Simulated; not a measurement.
# Magnetic state of 1 ML Ni on Pt(111), fcc site, 2 substrate layers from several starts

Does 1 ML Ni on Pt(111), fcc site, 2 substrate layers prefer parallel or opposed moments?

Calculated with an electronic-structure code; PBE; plane-wave spin-polarised DFT, collinear, PAW, self-consistent single point; PAW set soft_1.

## (1) Set-up

The cell holds 3 atoms: 2 Pt and 1 Ni. Cell: a = 2.773 Å, b = 2.773 Å, c = 18.346 Å, α = 90.0°, β = 90.0°, γ = 120.0°. pseudomorphic film on the measured substrate lattice, hard-sphere layer spacings, unrelaxed, 14 A of vacuum. Vacuum lies along c.

## (2) Run 1 (ferro +)

The first start has every moment pointing the same way.

input.yaml

```yaml
crystal:
  lattice:
    - [2.773131, 0.0, 0.0]
    - [-1.386566, 2.401602, 0.0]
    - [0.0, 0.0, 18.346421]
  atoms:
    - { symbol: Pt, position: [0.0, 0.0, 0.381546] }
    - { symbol: Pt, position: [0.666667, 0.333333, 0.504962] }
    - { symbol: Ni, position: [0.333333, 0.666667, 0.618454], spin: 1.0 }
magnetization:
  spin_polarized: true
kpoints:
  mp_grid: { grid: [16, 16, 1] }
hamiltonian:
  xc: pbe
  pseudopotentials: { kind: paw, paw: { folder: soft_1 } }
scf:
  occupations: { method: fermi_dirac, width: 0.1 }
  lower_state_search: "off"
checkpoint:
  write: ground.run
  compress: false
  write_wavefunctions: false
  write_every: 100000
```

The run is started by

```console
$ dft run input.yaml --threads 4 --pin off --max-ram 8192MiB --backend cpu --events-out ev --progress --plain --runs-dir out
```

Numbers of over 12 decimals in the logs are rounded to 6 here.

Output:

```text
Warning: the atoms were moved onto the symmetric positions of the space group found under crystal.symmetry.tolerance 1.0e-5 (fractional; no operation is sought that the atoms, as they stand in a round, miss by more than twice it, and no atom is moved by as much as it), and the run uses the moved positions. Before a round's move an operation carried an atom to 2.77e-6 Å from where it should land, the largest such dist [...]
Engine: dft, aarch64-unknown-linux-gnu
Pseudopotentials: kind: paw
Pseudopotential: Pt, paw, valence charge 18, recommended cutoff 420 eV (normal), soft_1/Pt.paw
Pseudopotential: Ni, paw, valence charge 18, recommended cutoff 420 eV (normal), soft_1/Ni.paw
Functional definition: PBE
  parameter kappa = 0.804
  parameter beta = 0.066725
  exchange = pbe_x(kappa = kappa, mu = beta*pi^2/3)
  correlation = pbe_c(beta = beta)
Crystal: 3 atoms, lattice volume = 122.186 Å³
Basis set: ecut = 420 eV, 2413 PW (Γ)
Bands: 33, of which v1, the nominal top of the filled ones, is band 27 counted from 1 (26 counted from 0)
Symmetry: 6 space group operations
Space group: P3m1 (ITA 156), of the structure as read, at distance tolerance 5.0e-5 Å
Magnetic group: BNS 156.49 (UNI 1279), of the structure as read, at distance tolerance 5.0e-5 Å
k-points: 30 of 256 (time reversal used)
Non-local potential: Pt, projectors of the file, l = 0: 3, l = 1: 2, l = 2: 2, l = 3: 1
Non-local potential: Ni, projectors of the file, l = 0: 3, l = 1: 2, l = 2: 3, l = 3: 1
PAW form: soft (Blöchl's): semilocal exchange-correlation on the pseudo side does not see the compensation charge
PAW one-centre angular grid: Pt, 590 points (default); XC on 64 Gauss nodes
PAW one-centre angular grid: Ni, 590 points (default); XC on 64 Gauss nodes
Initial density: superposition of atomic densities (neutral atoms: chi_scale 0, normalization atom)
Starting moments: Σ|m| = 1 μB on 1 of 3 sites
Initial wavefunctions: pseudopotential atomic-orbital guess
Functional: x = pbe(κ = 0.804, μ = 0.219515), c = pbe(β = 0.066725)
SCF iter   1: F=—  HF=-30892.481205 eV  |F-HF|=—  |Δ(HF+E_count)|=         —  Δρ=1.18e-1 (↑5.19e-2 ↓1.18e-1)  dr2=8.52e1  dr2_m=1.68e0  M=0.082 μB ∫|m|=0.110 μB  β_m=0.30  ethr=3.10e-3  ⟨swp⟩=7.8  Hψ=9096  notcnv=0
preconditioner: auto → LDOS  [metal: Δε(μ)=0.016 eV  Ē_g=7.430 eV  σ=0.100 eV  W_gap=0.04  n_scr=12 (ndim 8)  ℏωp=18.4 eV  f_vac=0.573  D(μ)=4.11/eV (n_scr^D=14)]
spin=Collinear: LDOS preconditioning applied to the charge; magnetization (m = ρ↑ − ρ↓) channel mixes plain (no charge-response kernel on spin).
SCF iter   2: F=—  HF=-30888.682993 eV  |F-HF|=—  |Δ(HF+E_count)|=    3.80e0  Δρ=5.53e-2 (↑3.63e-2 ↓5.53e-2)  dr2=6.32e0  dr2_m=1.16e-1  M=1.020 μB ∫|m|=1.049 μB  β_m=1.00  ethr=3.10e-3  ⟨swp⟩=3.1  Hψ=5073  notcnv=0  defer=11
SCF iter   3: F=—  HF=-30887.913535 eV  |F-HF|=—  |Δ(HF+E_count)|=   7.69e-1  Δρ=5.46e-2 (↑1.42e-2 ↓5.46e-2)  dr2=1.30e1  dr2_m=6.78e-1  M=0.473 μB ∫|m|=0.554 μB  β_m=0.30  ethr=3.10e-3  ⟨swp⟩=2.2  Hψ=4440  notcnv=0  defer=11
SCF iter   4: F=—  HF=-30888.335421 eV  |F-HF|=—  |Δ(HF+E_count)|=   4.22e-1  Δρ=9.95e-2 (↑2.93e-2 ↓9.95e-2)  dr2=4.21e1  dr2_m=1.57e0  M=1.726 μB ∫|m|=1.766 μB  β_m=1.00  ethr=3.10e-3  ⟨swp⟩=2.8  Hψ=2937  notcnv=0  defer=11
SCF iter   5: F=—  HF=-30887.396904 eV  |F-HF|=—  |Δ(HF+E_count)|=   9.39e-1  Δρ=2.96e-2 (↑2.96e-2 ↓4.51e-3)  dr2=2.59e0  dr2_m=2.66e-1  M=1.472 μB ∫|m|=1.546 μB  β_m=0.30  ethr=3.10e-3  ⟨swp⟩=2.0  Hψ=2734  notcnv=0  defer=12
SCF iter   6: F=—  HF=-30887.582227 eV  |F-HF|=—  |Δ(HF+E_count)|=   1.85e-1  Δρ=2.55e-2 (↑2.55e-2 ↓1.53e-2)  dr2=4.60e0  dr2_m=3.50e-2  M=1.600 μB ∫|m|=1.684 μB  β_m=1.00  ethr=3.10e-3  ⟨swp⟩=1.2  Hψ=2039  notcnv=0  defer=12
SCF iter   7: F=—  HF=-30887.636695 eV  |F-HF|=—  |Δ(HF+E_count)|=   5.45e-2  Δρ=2.54e-2 (↑1.32e-2 ↓2.54e-2)  dr2=5.36e-1  dr2_m=4.13e-1  M=1.217 μB ∫|m|=1.334 μB  β_m=0.30  ethr=3.10e-3  ⟨swp⟩=2.0  Hψ=2209  notcnv=0  defer=12
SCF iter   8: F=—  HF=-30887.658902 eV  |F-HF|=—  |Δ(HF+E_count)|=   2.22e-2  Δρ=1.75e-2 (↑8.13e-3 ↓1.75e-2)  dr2=2.58e-1  dr2_m=1.82e-1  M=1.239 μB ∫|m|=1.358 μB  β_m=0.30  ethr=9.92e-4  ⟨swp⟩=1.7  Hψ=2716  notcnv=0  defer=12
SCF iter   9: F=—  HF=-30887.667769 eV  |F-HF|=—  |Δ(HF+E_count)|=   8.87e-3  Δρ=6.21e-3 (↑6.21e-3 ↓1.56e-3)  dr2=8.50e-2  dr2_m=1.60e-2  M=1.359 μB ∫|m|=1.475 μB  β_m=1.00  ethr=4.78e-4  ⟨swp⟩=2.0  Hψ=2525  notcnv=0  defer=12
SCF iter  10: F=—  HF=-30887.676943 eV  |F-HF|=—  |Δ(HF+E_count)|=   9.17e-3  Δρ=2.93e-3 (↑1.95e-3 ↓2.93e-3)  dr2=2.71e-3  dr2_m=6.62e-3  M=1.325 μB ∫|m|=1.451 μB  β_m=0.30  ethr=1.57e-4  ⟨swp⟩=1.8  Hψ=2374  notcnv=0  defer=12
[...]
Mixer restart at iter 13: flushing history
spin-set hold released at iteration 13 (site moments contracting): the magnetisation degrees of freedom join the quasi-Newton model from the next iteration; the mixer history was flushed
SCF iter  14: F=—  HF=-30887.678956 eV  |F-HF|=—  |Δ(HF+E_count)|=   1.56e-4  Δρ=5.25e-4 (↑3.38e-4 ↓5.25e-4)  dr2=1.01e-4  dr2_m=2.07e-4  M=1.346 μB ∫|m|=1.478 μB  β_m=0.65  ethr=8.60e-9  ⟨swp⟩=2.0  Hψ=3617  notcnv=0  defer=13
SCF iter  15: F=—  HF=-30887.679160 eV  |F-HF|=—  |Δ(HF+E_count)|=   2.05e-4  Δρ=4.65e-4 (↑1.11e-4 ↓4.65e-4)  dr2=4.29e-4  dr2_m=9.00e-5  M=1.349 μB ∫|m|=1.481 μB  β_m=0.82  ethr=8.60e-9  ⟨swp⟩=3.0  Hψ=3935  notcnv=0  defer=13
SCF iter  16: F=—  HF=-30887.679210 eV  |F-HF|=—  |Δ(HF+E_count)|=   4.96e-5  Δρ=1.38e-4 (↑1.32e-4 ↓1.38e-4)  dr2=2.83e-5  dr2_m=1.21e-5  M=1.355 μB ∫|m|=1.488 μB  β_m=0.79  ethr=8.60e-9  ⟨swp⟩=3.0  Hψ=4442  notcnv=0  defer=13
SCF iter  17: F=—  HF=-30887.679230 eV  |F-HF|=—  |Δ(HF+E_count)|=   2.06e-5  Δρ=2.01e-4 (↑5.00e-5 ↓2.01e-4)  dr2=3.53e-5  dr2_m=1.21e-5  M=1.358 μB ∫|m|=1.490 μB  β_m=0.74  ethr=8.60e-9  ⟨swp⟩=3.0  Hψ=4336  notcnv=0  defer=13
SCF iter  18: F=—  HF=-30887.679230 eV  |F-HF|=—  |Δ(HF+E_count)|=   9.25e-7  Δρ=7.45e-5 (↑7.45e-5 ↓4.73e-5)  dr2=6.23e-6  dr2_m=2.91e-6  M=1.358 μB ∫|m|=1.490 μB  β_m=0.87  ethr=8.60e-9  ⟨swp⟩=3.0  Hψ=4136  notcnv=0  defer=13
SCF iter  19: F=—  HF=-30887.679233 eV  |F-HF|=—  |Δ(HF+E_count)|=   3.78e-6  Δρ=1.46e-4 (↑3.38e-5 ↓1.46e-4)  dr2=3.58e-5  dr2_m=4.93e-6  M=1.360 μB ∫|m|=1.493 μB  β_m=0.81  ethr=8.60e-9  ⟨swp⟩=2.1  Hψ=3661  notcnv=0  defer=13  recentre
SCF iter  20: F=—  HF=-30887.679233 eV  |F-HF|=—  |Δ(HF+E_count)|=   8.26e-7  Δρ=1.15e-5 (↑9.10e-6 ↓1.15e-5)  dr2=2.20e-7  dr2_m=8.18e-8  M=1.360 μB ∫|m|=1.493 μB  β_m=0.87  ethr=8.60e-9  ⟨swp⟩=2.2  Hψ=3357  notcnv=0  defer=13
SCF iter  21: F=—  HF=-30887.679233 eV  |F-HF|=—  |Δ(HF+E_count)|=   2.35e-7  Δρ=1.38e-5 (↑5.14e-6 ↓1.38e-5)  dr2=5.47e-7  dr2_m=3.36e-8  M=1.361 μB ∫|m|=1.494 μB  β_m=0.87  ethr=1.85e-10  ⟨swp⟩=4.0  Hψ=5626  notcnv=0
SCF iter  22: F=-30887.679233 eV  HF=-30887.679233 eV  |F-HF|=8.36e-9  |Δ(HF+E_count)|=   4.63e-8  Δρ=2.51e-6 (↑1.27e-6 ↓2.51e-6)  dr2=1.12e-8  dr2_m=3.26e-9  M=1.361 μB ∫|m|=1.494 μB  ethr=1.85e-10  ⟨swp⟩=1.4  Hψ=5180  notcnv=0
SCF 1 converged in 22 iterations: F = -30887.679233 eV  dr2 = 1.12e-8
  greatest PAW one-centre occupation: 1.001 electrons in one spin orbital (limit 2), on the Ni atom at site 2 (counted from 0), in its partial waves of l = 1
SCF converged after 22 iterations
Magnetization: 1.3607 μB (27.6804 up, 26.3196 down)
Absolute magnetization: 1.4943 μB (∫|ρ↑−ρ↓|, with the PAW one-centre terms)
Spin contamination: 0.0559 ħ² per cell (⟨S²⟩ above its minimum at these occupations)
Per-site moments (μB) at R_I (Å): [(0.186955, 1.143913), (0.312905, 1.083459), (0.898749, 1.083459)]
Free energy (F): -30887.679233 eV
Harris-Foulkes:  -30887.679233 eV  (|F-HF|=8.36e-9)
Internal energy: -30887.494433 eV  (E = F + TS)
E sigma→0 (E₀):  -30887.586833 eV
Entropy (-TS):   -0.184800 eV (-61.600 meV/atom)
Fermi energy:    3.895807 eV
--- Per-component energies (eV) ---
  E_band       = -1478.409048
  E_kinetic    = 1527.431369
  E_local      = -58512.611369  (includes V_loc(G=0)·N_el)
  E_nonlocal   = 293.556303
  E_hartree    = 28567.869617
  E_xc         = -573.473604
  E_vxc        = -682.770085  (∫ρ·V_xc dr)
  E_paw        = -20627.617295  (= ΣΔE_a)
  E_vpaw       = -1239.765207  (= ΣTr[D̂ρ^β])
  E_aug_tail   = 0.003148  (compensation charges beyond the density's cutoff)
  E_ewald      = 18437.347398
  E_smearing   = -0.184800  (= −TS)
  E_closure    = -0.000000  (closes the sum)
  Σ components = -30887.679233   (vs F -30887.679233, Δ=0.00e0)
```

Run time: 13 s. Hardware: 4 threads of Arm Neoverse V1, shared host; peak memory 0.47 GiB; 49 s of CPU time.

Reading the cycles: dr2 is the Hartree energy of the density residual (eV), the measure of convergence; HF is the Harris–Foulkes estimate of the energy, which meets the free energy F at convergence.

Site moment by atom:

```csv
atom,site moment (μB)
Pt1,0.187
Pt2,0.313
Ni3,0.899
```

The run ends ferromagnetic, with moments up to 0.899 μB.

## (3) Order 2, typed as antiferro q=(0,1/2,0) +−

Wavevectors q are in fractions of the reciprocal vectors of the first cell as typed.

Opposed moments come next; the k mesh has the same density, so that energies compare.

This order needs a doubled cell of 6 atoms.

input.yaml, the sections that differ from step 2:

```yaml
crystal:
  lattice:
    - [2.773131, 0.0, 0.0]
    - [-2.773132, 4.803204, 0.0]
    - [0.0, 0.0, 18.346421]
  atoms:
    - { symbol: Pt, position: [0.0, 0.0, 0.381546] }
    - { symbol: Pt, position: [0.0, 0.5, 0.381546] }
    - { symbol: Pt, position: [0.666667, 0.1666665, 0.504962] }
    - { symbol: Pt, position: [0.666667, 0.6666665, 0.504962] }
    - { symbol: Ni, position: [0.333333, 0.3333335, 0.618454], spin: 1.0 }
    - { symbol: Ni, position: [0.333333, 0.8333335, 0.618454], spin: -1.0 }
kpoints:
  mp_grid: { grid: [16, 8, 1] }
# magnetization, hamiltonian, scf, checkpoint: as in step 2
```

Output:

```text
[...]
Crystal: 6 atoms, lattice volume = 244.373 Å³
Basis set: ecut = 420 eV, 4805 PW (Γ)
Bands: 66, of which v1, the nominal top of the filled ones, is band 54 counted from 1 (53 counted from 0)
Symmetry: 2 space group operations
[...]
k-points: 41 of 128 (time reversal used)
[...]
Starting moments: Σ|m| = 2 μB on 2 of 6 sites
Starting magnetic order: antiferromagnet; a translation exchanges its spin sublattices: spin-degenerate at every k-point
[...]
SCF iter   1: F=—  HF=-61784.967746 eV  |F-HF|=—  |Δ(HF+E_count)|=         —  Δρ=9.07e-2 (↑9.07e-2 ↓9.07e-2)  dr2=1.70e2  dr2_m=3.30e0  M=0.000 μB ∫|m|=0.205 μB  β_m=0.30  ethr=3.10e-3  ⟨swp⟩=8.1  Hψ=11650  notcnv=0  defer=26
[...]
SCF iter  21: F=-61775.248177 eV  HF=-61775.248177 eV  |F-HF|=2.01e-8  |Δ(HF+E_count)|=  4.22e-10  Δρ=1.46e-6 (↑1.46e-6 ↓1.46e-6)  dr2=2.60e-8  dr2_m=3.16e-9  M=0.000 μB ∫|m|=1.427 μB  ethr=9.26e-11  ⟨swp⟩=1.9  Hψ=6886  notcnv=0
SCF 1 converged in 21 iterations: F = -61775.248177 eV  dr2 = 2.60e-8
[...]
SCF converged after 21 iterations
Magnetization: 0.0000 μB (54.0000 up, 54.0000 down)
Absolute magnetization: 1.4351 μB (∫|ρ↑−ρ↓|, with the PAW one-centre terms)
[...]
Per-site moments (μB) at R_I (Å): [(0.042039, 1.143913), (-0.042039, 1.143913), (0.034535, 1.083459), (-0.034535, 1.083459), (0.566297, 1.083459), (-0.566297, 1.083459)]
Free energy (F): -61775.248177 eV
[...]
Internal energy: -61774.799606 eV  (E = F + TS)
E sigma→0 (E₀):  -61775.023891 eV
Entropy (-TS):   -0.448571 eV (-74.762 meV/atom)
Fermi energy:    3.874985 eV
[...]
```

Run time: 25 s. Hardware: 4 threads; peak memory 1.1 GiB; 96 s of CPU time.

Site moment by atom:

```csv
atom,site moment (μB)
Pt1,0.042
Pt2,-0.042
Pt3,0.035
Pt4,-0.035
Ni5,0.566
Ni6,-0.566
```

The run ends antiferromagnetic, with moments up to 0.566 μB, 18.4 meV an atom above the first run in free energy.

## (4) Energies of the orders

Lowest of the starts tried; no proof of the ground state. Ranking, by row:

```csv
typed order,final state,order kept,energy over the lowest (meV an atom),energy (meV a magnetic atom),largest moment (μB),net moment (μB a cell),atoms
ferro +,ferromagnetic,yes,0,0,0.899,1.361,3
"antiferro q=(0,1/2,0) +-",antiferromagnetic,yes,18.38,55.14,0.566,0,6
```

## (5) Outcome

| Item | Value |
| --- | --- |
| lowest state found | ferromagnetic (typed ferro +) |
| largest site moment in that state | 0.899 μB |
| net moment a cell in that state | 1.36 μB |
| next state | antiferromagnetic, 55.1 meV a magnetic atom higher |

In words: Of the runs that finished, the ferromagnetic state from the start «ferro +» lies lowest, with moments up to 0.899 μB, 55 meV a magnetic atom below the next, an antiferromagnetic state. These are free energies at a smearing of 0.1 eV; extrapolated to zero width the step to the next state is 74.9 meV a magnetic atom.

Caveats: Only free energies at a smearing of 0.1 eV are compared; with states at the Fermi level the differences shift at zero width. Only 2 distinct end states were reached, which is no proof of the ground state: further patterns and wavevectors are not in the ranking. The self-consistent state leaves out spin–orbit coupling, though moments sit on 4d or 5d atoms. The program's own search for lower states was off in the run that this rests on.

[Logs and program files are shortened in this print: banners, set-up blocks, solver, clock and traceback lines can be left out without a mark of their own.]

[Logs are printed without paths, hosts, clocks, repeated set-up lines and the standing remarks that a program may print on its own settings, such as how far it seeks lower states.]

[Hosts, paths, dates, database ids (printed as entryN), source tags and the programs' standing remarks are cut or masked in the printed files.]

[Where a cell is said to come from a database of computed structures, the database is the Materials Project.]
